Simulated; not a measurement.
## BaZrSe3 (model cell, started as cubic perovskite with Zr in the octahedra), mode at q = (0, -0.5, -0.5) of 62.0i cm⁻¹, pattern of space group no. 127: energy from the parent against largest atomic shift, fitted and tested on a withheld row

System: BaZrSe3 (model cell, started as cubic perovskite with Zr in the octahedra), mode at q = (0, -0.5, -0.5) of 62.0i cm⁻¹, pattern of space group no. 127, 2 Ba, 2 Zr and 6 Se in the cell. Cell as run: a = 5.199, b = 7.353, c = 7.353 Å, angles 90.0, 90.0, 90.0°, 10 atoms. From the study “What BaZrSe3 (model cell, started as cubic perovskite with Zr in the octahedra) distorts into”.

Method: DFT PBEsol, scalar-relativistic, plane waves, PAW; PAW set soft_1. Settings shared by all rows: cutoff 420 eV, Methfessel-Paxton occupations, smearing width 0.2 eV. Each path keeps the symmetry of its pattern, so a lower phase may lie along a pattern not tried. Spin-orbit coupling is left out, which can matter for the heavy elements here. The starting cell was built on a prototype and not taken from a measurement, so the phase need not exist.

Computed values, one withheld:

```csv
largest atomic shift (Å),energy from the parent (meV/atom)
0,0.00
0.04,-0.36
0.08,-1.44
0.14,-4.29
0.22,-9.93
0.32,?
0.45,-28.62
0.6,-31.90
```

**Question.** Choose a law, fit it, and give the withheld energy from the parent (largest atomic shift = 0.32 Å).

**Law.** Measured from the parent, where it is zero, the energy is expanded in even powers of the amplitude, as for a mode whose two signs are alike. In symbols, E = c2 u² + c4 u⁴ + c6 u⁶, with energy from the parent in meV/atom.

**Fit.** Least squares on 6 rows gives c2 = -227.828, c4 = 479.122 and c6 = -256.689.

```csv
largest atomic shift (Å),computed,fit,computed − fit
0.04,-0.36,-0.363,0.003
0.08,-1.44,-1.439,-0.001
0.14,-4.29,-4.283,-0.007
0.22,-9.93,-9.934,0.004
0.45,-28.62,-28.620,0.000
0.6,-31.90,-31.900,0.000
```

The quadratic term is negative, so the parent is unstable along this mode; the fit's minimum lies at u = 0.566 Å, 32.3 meV/atom down.

**Prediction.** At largest atomic shift = 0.32 Å the law predicts -18.581 meV/atom. The computed value is -18.52 meV/atom, 0.061 above the prediction (0.3 % of it). The row lies between fitted rows, so this is an interpolation. The miss is 18 times the rms residual of the fit, 0.003.

Measured cost of this study's runs, whether or not they are used above (PBEsol, BaZrSe3, cutoff 420 eV), all on 4 threads of Arm Neoverse V2, shared host:

| run | atoms | charge | k-mesh | q-mesh | runs | wall time |
| --- | --- | --- | --- | --- | --- | --- |
| SCF | 5 | 0 | 4×4×4 | – | 1 | 1.5 s |
| cell relaxation | 5 | 0 | 6×6×6 | – | 1 | 10 s |
| cell relaxation | 5 | 0 | 8×8×8 | – | 2 | 7.6 to 13 s each |
| DFPT phonons | 5 | 0 | 8×8×8 | – | 1 | 94 s |
| DFPT phonons | 5 | 0 | 8×8×8 | 2×2×2 | 1 | 8.2 min |
| SCF | 10 | 0 | 8×8×8 | – | 24 | 9.5 to 48 s each |
| SCF | 10 | +1 | 8×8×8 | – | 1 | 25 s |
| cell relaxation | 10 | 0 | 8×8×8 | – | 3 | 2.2 to 3.4 min each |
| cell relaxation | 10 | 0 | 6×6×6 | – | 3 | 26 to 49 s each |
| DFPT phonons | 10 | 0 | 6×6×6 | – | 3 | 19 to 32 min each |
| SCF | 10 | 0 | 8×6×6 | – | 8 | 17 to 24 s each |

[Logs are printed without paths, hosts, clocks, repeated set-up lines and the standing remarks that a program may print on its own settings, such as how far it seeks lower states.]

[Hosts, paths, dates, database ids (printed as entryN), source tags and the programs' standing remarks are cut or masked in the printed files.]
